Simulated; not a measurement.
Computed results, one entry a study.

**Simulated STM of Co monolayer on Mo(110), started antiferromagnetic**

The cell holds 10 atoms: 8 Mo and 2 Co. Its edges and angles: a = 4.455 Å, b = 3.150 Å, c = 25.667 Å, α = 90.0°, β = 90.0°, γ = 90.0°. Vacuum lies along c.

```
Mo Co
1.0
     4.45477    0.00000    0.00000
     0.00000    3.15000    0.00000
     0.00000    0.00000   25.66656
Mo Co
8 2
Direct
  0.00000 0.00000 0.33117
  0.50000 0.50000 0.33117
  0.00000 0.50000 0.41795
  0.50000 0.00000 0.41795
  0.00000 0.00000 0.50528
  0.50000 0.50000 0.50528
  0.00000 0.50000 0.59288
  0.50000 0.00000 0.59288
  0.00000 0.00000 0.66513
  0.50000 0.50000 0.66513
```

```
method                                                                : plane-wave DFT, PBE, built-in PAW; Tersoff-Hamann images (and 1 further level or step)
program                                                               : unnamed code
settings of one run                                                   : cutoff 420 eV, 14×20×1 k-mesh, Fermi-Dirac occupations, smearing width 0.05 eV, collinear spin, surface Co monolayer on Mo(110), started antiferromagnetic, biases (-0.2, -0.7, -1.5, 0.2, 0.7, 1.5) V, heights (3, 4.5) Å, starting moments 0 0 0 0 0 0 0 0 3 -3 μB
cost                                                                  : 4 runs, 19 min in all on 4 threads of Intel Xeon Platinum 8488C (Sapphire Rapids), shared host (the runs of this entry)
notes                                                                 : In doubt: warnings of the run leave room for a lower electronic state (in some of the runs), so energies may not be the lowest and differences between runs may mislead. The run is spin-polarised, with a total moment of 0.00 μB a cell (absolute 3.01). The program’s warnings: xc potential rough in thin density. The in-plane cell was held at the value typed in, not relaxed. Spin-orbit coupling is left out, which matters for the bands of elements this heavy. The program flags that a lower electronic or magnetic state may exist in some of these runs, so differences between them are in doubt.
work function                                                         : 4.27 eV
filled states, sample bias -0.2 V, setpoint the mean density at 3 Å   : corrugation 0.056 Å, highest over Co
filled states, sample bias -0.2 V, setpoint the mean density at 4.5 Å : corrugation 0.0044 Å, too flat to name a site
filled states, sample bias -0.7 V, setpoint the mean density at 3 Å   : corrugation 0.041 Å, highest over Co
filled states, sample bias -0.7 V, setpoint the mean density at 4.5 Å : corrugation 0.0044 Å, too flat to name a site
filled states, sample bias -1.5 V, setpoint the mean density at 3 Å   : corrugation 0.019 Å, highest 0.9 Å off the nearest upper atom (Co)
filled states, sample bias -1.5 V, setpoint the mean density at 4.5 Å : corrugation 0.0027 Å, too flat to name a site
empty states, sample bias +0.2 V, setpoint the mean density at 3 Å    : corrugation 0.065 Å, highest over Co
empty states, sample bias +0.2 V, setpoint the mean density at 4.5 Å  : corrugation 0.0096 Å, too flat to name a site
empty states, sample bias +0.7 V, setpoint the mean density at 3 Å    : corrugation 0.053 Å, highest over Co
empty states, sample bias +0.7 V, setpoint the mean density at 4.5 Å  : corrugation 0.0057 Å, too flat to name a site
empty states, sample bias +1.5 V, setpoint the mean density at 3 Å    : corrugation 0.059 Å, highest over Co
empty states, sample bias +1.5 V, setpoint the mean density at 4.5 Å  : corrugation 0.0069 Å, too flat to name a site
```

The bright spots lie over Co or, by bias and height, over a point to the side of Co in the filled states and over Co in the empty states, with corrugations from 0.0027 to 0.065 Å. Between 3 and 5 Å the density falls as exp(−2κz) with κ from 0.96 to 1.20 Å⁻¹, so the current drops by a factor of 6.9 to 11 per ångström.

[Logs are printed without paths, hosts, clocks, repeated set-up lines and the standing remarks that a program may print on its own settings, such as how far it seeks lower states.]

[Hosts, paths, dates, database ids (printed as entryN), source tags and the programs' standing remarks are cut or masked in the printed files.]
